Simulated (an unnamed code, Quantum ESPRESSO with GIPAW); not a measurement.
# Shieldings and field gradients in KCSeN

What would the 13C NMR spectrum of KCSeN look like, and which site gives which line?

Program: Quantum ESPRESSO with GIPAW 8.0dev (patched build). Level of theory: DFT, PBEsol, plane-wave PAW (pslibrary 1.0.0 recipes), scalar-relativistic, GIPAW; a patched development version of the program. Results are calculated unless marked as measured.

**1. Set-up**

Symmetry: P2_1/c, No. 14, monoclinic system. Conventional cell: a = 4.604 Å, b = 7.751 Å, c = 12.035 Å, α = 90.00°, β = 100.34°, γ = 90.00°. Se has 1 C at 1.79 Å and 3 K at 3.42 to 3.53 Å nearest. K has 3 N at 2.84 to 2.95 Å and 1 C at 3.25 Å and 3 Se at 3.42 to 3.53 Å nearest. N has 1 C at 1.19 Å and 3 K at 2.84 to 2.95 Å nearest. Nearest to C lie 1 N at 1.19 Å and 1 Se at 1.79 Å and 1 K at 3.25 Å. Farther neighbours and most contacts between anions are not listed.

The cell is a computed entry of the Materials Project; it need not be the form that is stable at ambient conditions.

This structure had its atoms relaxed beforehand (DFT, PBEsol, plane-wave PAW (pslibrary 1.0.0 recipes), Quantum ESPRESSO with GIPAW), starting from the database entry, since shieldings follow bond lengths closely.

**2. Ground state**

GIPAW is a response on top of the ground state, so the wavefunctions come first. Their errors pass straight into the induced current, hence the tight threshold. No empty states are asked for: the response is solved without them. The mesh has a spacing of 0.35 Å⁻¹ at most. The PAW files were made with ld1.x from the pslibrary 1.0.0 recipes, with GIPAW reconstruction switched on.

scf.in reads:

```
&control
  calculation = 'scf'
  prefix = 'x'
  outdir = './tmp/'
  pseudo_dir = './'
/
&system
  ibrav = 0
  nat = 16
  ntyp = 4
  ecutwfc = 65
  ecutrho = 390
  nbnd = 68
/
&electrons
  conv_thr = 1.0d-10
  mixing_beta = 0.7
  electron_maxstep = 100
/
ATOMIC_SPECIES
  Se 78.971 Se.pbesol-dn-kjpaw_psl.1.0.0-gipaw.UPF
  K 39.098 K.pbesol-spn-kjpaw_psl.1.0.0-gipaw.UPF
  N 14.007 N.pbesol-n-kjpaw_psl.1.0.0-gipaw.UPF
  C 12.011 C.pbesol-n-kjpaw_psl.1.0.0-gipaw.UPF
CELL_PARAMETERS angstrom
  4.60398500 0.00000000 0.00000000
  0.00000000 7.75116400 0.00000000
  -2.16071100 0.00000000 11.83943200
ATOMIC_POSITIONS crystal
  Se 0.91520342 0.54895146 0.29592286
  Se 0.08479658 0.04895146 0.20407714
  Se 0.91520342 0.95104854 0.79592286
  Se 0.08479658 0.45104854 0.70407714
  K 0.66136335 0.18278796 0.40592240
  K 0.33863665 0.81721204 0.59407760
  K 0.66136335 0.31721204 0.90592240
  K 0.33863665 0.68278796 0.09407760
  N 0.24627408 0.32444216 0.05390581
  N 0.24627408 0.17555784 0.55390581
  N 0.75372592 0.82444216 0.44609419
  N 0.75372592 0.67555784 0.94609419
  C 0.18427567 0.28493810 0.61459215
  C 0.18427567 0.21506190 0.11459215
  C 0.81572433 0.71506190 0.38540785
  C 0.81572433 0.78493810 0.88540785
K_POINTS automatic
  4 3 2 1 1 1
```

Started as:

```sh
> mpirun -np 8 pw.x -nk 8 -in scf.in > scf.out
```

Log:

```text
[...]
as large as its charge; the limit is 4.5
     Functions over the limit replaced by smooth ones with the moment of the charge, as mend_augmentation asks: 2
     This moves results (see INPUT_PW). Waves and levels in the save fit builds from 8.0dev_s219 on
     using ibrav=0 with symmetry is DISCOURAGED, use correct ibrav instead

     bravais-lattice index     =            0
     lattice parameter (alat)  =       8.7003  a.u.
     unit-cell volume          =    2851.2040 (a.u.)^3
     number of atoms/cell      =           16
     number of atomic types    =            4
     number of electrons       =       136.00
     number of Kohn-Sham states=           68
     kinetic-energy cutoff     =      65.0000  Ry
     charge density cutoff     =     390.0000  Ry
     scf convergence threshold =      1.0E-10
     mixing beta               =       0.7000
     number of iterations used =            8  plain     mixing
     Exchange-correlation= SLA-PW-PSX-PSC
                           (   1   4  10   8   0   0   0)
[...]
Se               16.00    78.97100     Se( 1.00)
     K                 9.00    39.09800     K ( 1.00)
     N                 5.00    14.00700     N ( 1.00)
     C                 4.00    12.01100     C ( 1.00)

      4 Sym. Ops., with inversion, found ( 2 have fractional translation)
[...]
number of k points=     8
[...]
Dense  grid:   370899 G-vectors     FFT dimensions: (  60,  96, 144)

     Smooth grid:   202005 G-vectors     FFT dimensions: (  45,  80, 120)

     Check: negative core charge=   -0.000003

     Initial potential from superposition of free atoms

     starting charge     135.9252, renormalised to     136.0000
     Starting wfcs are  100 randomized atomic wfcs

     Self-consistent Calculation

     iteration #  1     ecut=    65.00 Ry     beta= 0.70
     Davidson diagonalization with overlap
     ethr =  1.00E-02,  avg # of iterations =  2.0

     total energy              =   -2222.33652036 Ry
     estimated scf accuracy    <       2.58523863 Ry

     iteration #  2     ecut=    65.00 Ry     beta= 0.70
     Davidson diagonalization with overlap
     ethr =  1.90E-03,  avg # of iterations =  5.0

     total energy              =   -2222.43475932 Ry
     estimated scf accuracy    <       6.94951958 Ry

     iteration #  3     ecut=    65.00 Ry     beta= 0.70
     Davidson diagonalization with overlap
     ethr =  1.90E-03,  avg # of iterations =  4.0

     total energy              =   -2223.59328623 Ry
     estimated scf accuracy    <       0.17905265 Ry

[...]
total energy              =   -2223.64841272 Ry
[...]
iteration # 15     ecut=    65.00 Ry     beta= 0.70
     Davidson diagonalization with overlap
     ethr =  2.34E-11,  avg # of iterations =  2.0

     total energy              =   -2223.64841272 Ry
     estimated scf accuracy    <          8.4E-09 Ry

     iteration # 16     ecut=    65.00 Ry     beta= 0.70
     Davidson diagonalization with overlap
     ethr =  6.19E-12,  avg # of iterations =  4.0

     End of self-consistent calculation
     [one-electron energies left out]

!    total energy              =   -2223.64841272 Ry
     total all-electron energy =    -24978.474949 Ry
     estimated scf accuracy    <          2.8E-11 Ry

     The total energy is the sum of the following terms:
     one-electron contribution =   -1201.57198691 Ry
     hartree contribution      =     624.83385335 Ry
     xc contribution           =    -197.26201483 Ry
     ewald contribution        =    -628.27494131 Ry
     one-center paw contrib.   =    -821.37332302 Ry

     convergence has been achieved in  16 iterations
[...]
JOB DONE.
```

Run time: 82 s. Hardware: 8 MPI ranks of Arm Neoverse V2, shared host; peak memory 4.1 GiB; 11 min of CPU time.

It converged in 16 cycles to an estimated accuracy of 3e-11 Ry, on 8 irreducible k-points.

**3. GIPAW: job nmr**

A uniform field breaks periodicity, so gipaw.x applies it as a wave of small q and takes the limit. It solves for the first-order states, builds the induced current and gets the field at each nucleus by Biot–Savart; the PAW spheres add what the smooth waves miss near the nuclei. pawproj makes the reconstruction use the PAW data sets' own projectors.

nmr.in reads:

```
&inputgipaw
  job = 'nmr'
  prefix = 'x'
  tmp_dir = './tmp/'
  restart_mode = 'from_scratch'
  verbosity = 'low'
  q_gipaw = 0.01
  spline_ps = .true.
  conv_threshold = 1.0d-11
  use_nmr_macroscopic_shape = .false.
  pawproj(1) = .true.
  pawproj(2) = .true.
  pawproj(3) = .true.
  pawproj(4) = .true.
/
```

Started as:

```sh
> mpirun -np 8 gipaw.x -in nmr.in > nmr.out
```

Log:

```text
[banner, memory and clock lines left out]
[a note of our patched build left out]

     Parallelizing q-star over 1 images

     IMPORTANT: XC functional enforced from input :
     Exchange-correlation= PBESOL
                           (   1   4  10   8   0   0   0)
     Any further DFT definition will be discarded
     Please, verify this is what you really want

     In N.pbesol-n-kjpaw_psl.1.0.0-gipaw.UPF the largest augmentation function (projectors 1 and 4, L = 1) is 9.4 times
     as large as its charge; the limit is 4.5
     Functions over the limit replaced by smooth ones with the moment of the charge, as in the saved run: 2

     Check: negative core charge=   -0.000003
[...]
projs nearly linearly dependent: l=0  n1,n2= 1, 2  s=  0.99583929
[...]
alpha_pv=     92.6864 eV

     spline_ps is .false., expect some extrapolation errors

     q-space interpolation up to    78.00 Rydberg

     GIPAW job: nmr
     NMR macroscopic correction: no
[...]
Computing the magnetic susceptibility     isolve=0    ethr=  0.1000E-10
     Starting from scratch
     k-point #    1 of     8      pool #  1    cpu time:       1.7
[...]
End of magnetic susceptibility calculation

     f-sum rule (1st term):
          -108.1064          0.0000         -0.0079
             0.0000       -108.1062          0.0000
            -0.0075          0.0000       -108.1136

     f-sum rule (2nd term):
            -0.9500          0.0000          0.0076
             0.0000         -0.9597          0.0000
             0.0075          0.0000         -0.9526

     f-sum rule (should be  -109.0651):
          -109.0563          0.0000         -0.0003
             0.0000       -109.0659          0.0000
             0.0000          0.0000       -109.0662

[... susceptibilities left out ...]
     Contributions to the NMR chemical shifts: -------------------------------

     Macroscopic shape contribution in ppm:                    0.00
             0.0000          0.0000          0.0000
             0.0000          0.0000          0.0000
             0.0000          0.0000          0.0000

     Core contribution in ppm:

     Atom  1  Se  pos: (  0.776323  0.924202  0.760984)  core sigma:        2629.72
     Atom  2  Se  pos: ( -0.010980  0.082414  0.524797)  core sigma:        2629.72
     Atom  3  Se  pos: (  0.541666  1.601164  2.046765)  core sigma:        2629.72
     Atom  4  Se  pos: ( -0.245636  0.759375  1.810578)  core sigma:        2629.72
     Atom  5  K   pos: (  0.470859  0.307738  1.043855)  core sigma:        1192.38
     Atom  6  K   pos: (  0.059828  1.375840  1.527707)  core sigma:        1192.38
     Atom  7  K   pos: (  0.236202  0.534051  2.329635)  core sigma:        1192.38
     Atom  8  K   pos: (  0.294485  1.149526  0.241926)  core sigma:        1192.38
     Atom  9  N   pos: (  0.220975  0.546223  0.138622)  core sigma:         235.22
     Atom 10  N   pos: ( -0.013681  0.295565  1.424403)  core sigma:         235.22
     Atom 11  N   pos: (  0.544368  1.388012  1.147159)  core sigma:         235.22
     Atom 12  N   pos: (  0.309711  1.137354  2.432940)  core sigma:         235.22
     Atom 13  C   pos: ( -0.104161  0.479715  1.580462)  core sigma:         199.99
     Atom 14  C   pos: (  0.130496  0.362073  0.294681)  core sigma:         199.99
     Atom 15  C   pos: (  0.634847  1.203862  0.991100)  core sigma:         199.99
     Atom 16  C   pos: (  0.400191  1.321504  2.276881)  core sigma:         199.99

     Bare contribution in ppm:

     Atom  1  Se  pos: (  0.776323  0.924202  0.760984)  bare sigma:          81.20
[...]
Atom  2  Se  pos: ( -0.010980  0.082414  0.524797)  bare sigma:          81.20
[...]
Atom  3  Se  pos: (  0.541666  1.601164  2.046765)  bare sigma:          81.20
[...]
Atom  4  Se  pos: ( -0.245636  0.759375  1.810578)  bare sigma:          81.20
[...]
Atom  5  K   pos: (  0.470859  0.307738  1.043855)  bare sigma:         120.75
[...]
Atom  6  K   pos: (  0.059828  1.375840  1.527707)  bare sigma:         120.75
[...]
Atom  7  K   pos: (  0.236202  0.534051  2.329635)  bare sigma:         120.75
[...]
Atom  8  K   pos: (  0.294485  1.149526  0.241926)  bare sigma:         120.75
[...]
Atom  9  N   pos: (  0.220975  0.546223  0.138622)  bare sigma:         -49.17
[...]
Atom 10  N   pos: ( -0.013681  0.295565  1.424403)  bare sigma:         -49.17
[...]
Atom 11  N   pos: (  0.544368  1.388012  1.147159)  bare sigma:         -49.17
[...]
Atom 12  N   pos: (  0.309711  1.137354  2.432940)  bare sigma:         -49.17
[...]
Atom 13  C   pos: ( -0.104161  0.479715  1.580462)  bare sigma:         -64.58
[...]
Atom 14  C   pos: (  0.130496  0.362073  0.294681)  bare sigma:         -64.58
[...]
Atom 15  C   pos: (  0.634847  1.203862  0.991100)  bare sigma:         -64.58
[...]
Atom 16  C   pos: (  0.400191  1.321504  2.276881)  bare sigma:         -64.58
[...]
Atom  1  Se  pos: (  0.776323  0.924202  0.760984)  para_oo sigma:          -8.75
[...]
Atom  2  Se  pos: ( -0.010980  0.082414  0.524797)  para_oo sigma:          -8.75
[...]
Atom  3  Se  pos: (  0.541666  1.601164  2.046765)  para_oo sigma:          -8.75
[...]
Atom  4  Se  pos: ( -0.245636  0.759375  1.810578)  para_oo sigma:          -8.75
[...]
Atom  5  K   pos: (  0.470859  0.307738  1.043855)  para_oo sigma:          -0.26
[...]
Atom  6  K   pos: (  0.059828  1.375840  1.527707)  para_oo sigma:          -0.26
[...]
Atom  7  K   pos: (  0.236202  0.534051  2.329635)  para_oo sigma:          -0.26
[...]
Atom  8  K   pos: (  0.294485  1.149526  0.241926)  para_oo sigma:          -0.26
[...]
Atom  9  N   pos: (  0.220975  0.546223  0.138622)  para_oo sigma:          -1.72
[...]
Atom 10  N   pos: ( -0.013681  0.295565  1.424403)  para_oo sigma:          -1.72
[...]
Atom 11  N   pos: (  0.544368  1.388012  1.147159)  para_oo sigma:          -1.72
[...]
Atom 12  N   pos: (  0.309711  1.137354  2.432940)  para_oo sigma:          -1.72
[...]
Atom 13  C   pos: ( -0.104161  0.479715  1.580462)  para_oo sigma:          -1.07
[...]
Atom 14  C   pos: (  0.130496  0.362073  0.294681)  para_oo sigma:          -1.07
[...]
Atom 15  C   pos: (  0.634847  1.203862  0.991100)  para_oo sigma:          -1.07
[...]
Atom 16  C   pos: (  0.400191  1.321504  2.276881)  para_oo sigma:          -1.07
[...]
Paramagnetic US L_R Q_R contribution in ppm:

     Atom  1  Se  pos: (  0.776323  0.924202  0.760984)  para_lq sigma:        -901.42
[...]
Atom  2  Se  pos: ( -0.010980  0.082414  0.524797)  para_lq sigma:        -901.42
[...]
Atom  3  Se  pos: (  0.541666  1.601164  2.046765)  para_lq sigma:        -901.42
[...]
Atom  4  Se  pos: ( -0.245636  0.759375  1.810578)  para_lq sigma:        -901.42
[...]
Atom  5  K   pos: (  0.470859  0.307738  1.043855)  para_lq sigma:         108.81
[...]
Atom  6  K   pos: (  0.059828  1.375840  1.527707)  para_lq sigma:         108.81
[...]
Atom  7  K   pos: (  0.236202  0.534051  2.329635)  para_lq sigma:         108.81
[...]
Atom  8  K   pos: (  0.294485  1.149526  0.241926)  para_lq sigma:         108.81
[...]
Atom  9  N   pos: (  0.220975  0.546223  0.138622)  para_lq sigma:         -54.80
[...]
Atom 10  N   pos: ( -0.013681  0.295565  1.424403)  para_lq sigma:         -54.80
[...]
Atom 11  N   pos: (  0.544368  1.388012  1.147159)  para_lq sigma:         -54.80
[...]
Atom 12  N   pos: (  0.309711  1.137354  2.432940)  para_lq sigma:         -54.80
[...]
Atom 13  C   pos: ( -0.104161  0.479715  1.580462)  para_lq sigma:         -26.49
[...]
Atom 14  C   pos: (  0.130496  0.362073  0.294681)  para_lq sigma:         -26.49
[...]
Atom 15  C   pos: (  0.634847  1.203862  0.991100)  para_lq sigma:         -26.49
[...]
Atom 16  C   pos: (  0.400191  1.321504  2.276881)  para_lq sigma:         -26.49
[...]
Total NMR chemical shifts in ppm: ---------------------------------------
     (adopting the Simpson convention for anisotropy and asymmetry)-----------

     Atom  1  Se  pos: (  0.776323  0.924202  0.760984)  Total sigma:        2061.33
          1861.3710       -259.9541       -219.1824
          -252.4063       2246.6576        444.7773
          -206.2931        431.2261       2075.9597

     Se      1    anisotropy:   1009.81    eta:    0.0289
[...]
Atom  2  Se  pos: ( -0.010980  0.082414  0.524797)  Total sigma:        2061.33
[... its tensor is left out ...]
     Atom  3  Se  pos: (  0.541666  1.601164  2.046765)  Total sigma:        2061.33
[... its tensor is left out ...]
     Atom  4  Se  pos: ( -0.245636  0.759375  1.810578)  Total sigma:        2061.33
[... its tensor is left out ...]
     Atom  5  K   pos: (  0.470859  0.307738  1.043855)  Total sigma:        1184.48
          1197.3627         10.3695          4.7475
            15.1001       1174.9027        -12.9667
             3.1686         -7.7553       1181.1656

     K       5    anisotropy:    -32.87    eta:    0.7027
[...]
Atom  6  K   pos: (  0.059828  1.375840  1.527707)  Total sigma:        1184.48
[... its tensor is left out ...]
     Atom  7  K   pos: (  0.236202  0.534051  2.329635)  Total sigma:        1184.48
[... its tensor is left out ...]
     Atom  8  K   pos: (  0.294485  1.149526  0.241926)  Total sigma:        1184.48
[... its tensor is left out ...]
     Atom  9  N   pos: (  0.220975  0.546223  0.138622)  Total sigma:         -25.69
          -129.0641        128.7668       -108.4561
           127.1027         63.5521       -212.6480
          -105.3158       -209.7044        -11.5468

     N       9    anisotropy:    495.40    eta:    0.0142
[...]
Atom 10  N   pos: ( -0.013681  0.295565  1.424403)  Total sigma:         -25.69
[... its tensor is left out ...]
     Atom 11  N   pos: (  0.544368  1.388012  1.147159)  Total sigma:         -25.69
[... its tensor is left out ...]
     Atom 12  N   pos: (  0.309711  1.137354  2.432940)  Total sigma:         -25.69
[... its tensor is left out ...]
     Atom 13  C   pos: ( -0.104161  0.479715  1.580462)  Total sigma:          15.41
           -62.4128        -94.6019        -79.5147
           -94.5944         81.7084        160.9367
           -79.4498        160.9788         26.9216

     C      13    anisotropy:    373.36    eta:    0.0023
[...]
Atom 14  C   pos: (  0.130496  0.362073  0.294681)  Total sigma:          15.41
[... its tensor is left out ...]
     Atom 15  C   pos: (  0.634847  1.203862  0.991100)  Total sigma:          15.41
[... its tensor is left out ...]
     Atom 16  C   pos: (  0.400191  1.321504  2.276881)  Total sigma:          15.41
[... its tensor is left out ...]
```

The job ended after 21 min (8 MPI ranks; peak memory 2.1 GiB; 2.7 h of CPU time).

The f-sum rule is met to 0.0088 of 109.1 (0.008 %). Converged shieldings require that this miss be small, but a small miss does not prove them. This build smooths some augmentation functions of the files as it reads them, which, it says, moves results; by how much was not measured here.

From the symmetric part of each tensor, with principal values σ11 ≤ σ22 ≤ σ33: σ_iso is their mean, the span is σ33 − σ11 and the skew 3(σ_iso − σ22)/span. (gipaw.x prints an anisotropy in another convention.)

| site | atom no. | atoms in cell | σ_iso (ppm) | span (ppm) | skew |
| --- | --- | --- | --- | --- | --- |
| Se | 1 | 4 | 2061.3 | 1019.5 | 0.96 |
| K | 5 | 4 | 1184.5 | 40.6 | -0.24 |
| N | 9 | 4 | -25.7 | 497.7 | 0.98 |
| C | 13 | 4 | 15.4 | 373.6 | 1.00 |

The macroscopic shape term is switched off. For a spherical sample the valence susceptibility of this run would add about 7 ppm to every site, a rough estimate, since the susceptibility converges slowly and lacks part of the PAW terms. Differences within the crystal don't depend on it, but shieldings of different compounds can't be compared to better than a few ppm without it.

In this run the largest span is that of Se (site symmetry 1), with principal values 1715.0, 1734.5 and 2734.5 ppm. On Se the most shielded direction lies along its short bond to C: a field along the bond can't mix the bonding orbital with those across it, so the paramagnetic term is smallest there. On N the most shielded direction lies along its short bond to C: a field along the bond can't mix the bonding orbital with those across it, so the paramagnetic term is smallest there.

How the isotropic values are made up (ppm). The core part is that of the free atom's core; bare is the current of the smooth valence states; the last two are what the PAW spheres add to the diamagnetic and the paramagnetic current:

| site | core | bare | reconstruction, dia | reconstruction, para |
| --- | --- | --- | --- | --- |
| Se | 2629.7 | 81.2 | 317.7 | -967.2 |
| K | 1192.4 | 120.8 | -3.5 | -125.1 |
| N | 235.2 | -49.2 | 6.1 | -217.8 |
| C | 200.0 | -64.6 | 4.6 | -124.6 |

(Continued in part 2 of 2.)

[Banner, clock, file and message-heading lines were taken out of the pw.x and gipaw.x logs.]

[Logs are printed without paths, hosts, clocks, repeated set-up lines and the standing remarks that a program may print on its own settings, such as how far it seeks lower states.]

[Hosts, paths, dates, database ids (printed as entryN), source tags and the programs' standing remarks are cut or masked in the printed files.]

[Where no reference line passes its bar on scatter, no shift is given, so a measured shift of this compound may stand uncompared.]
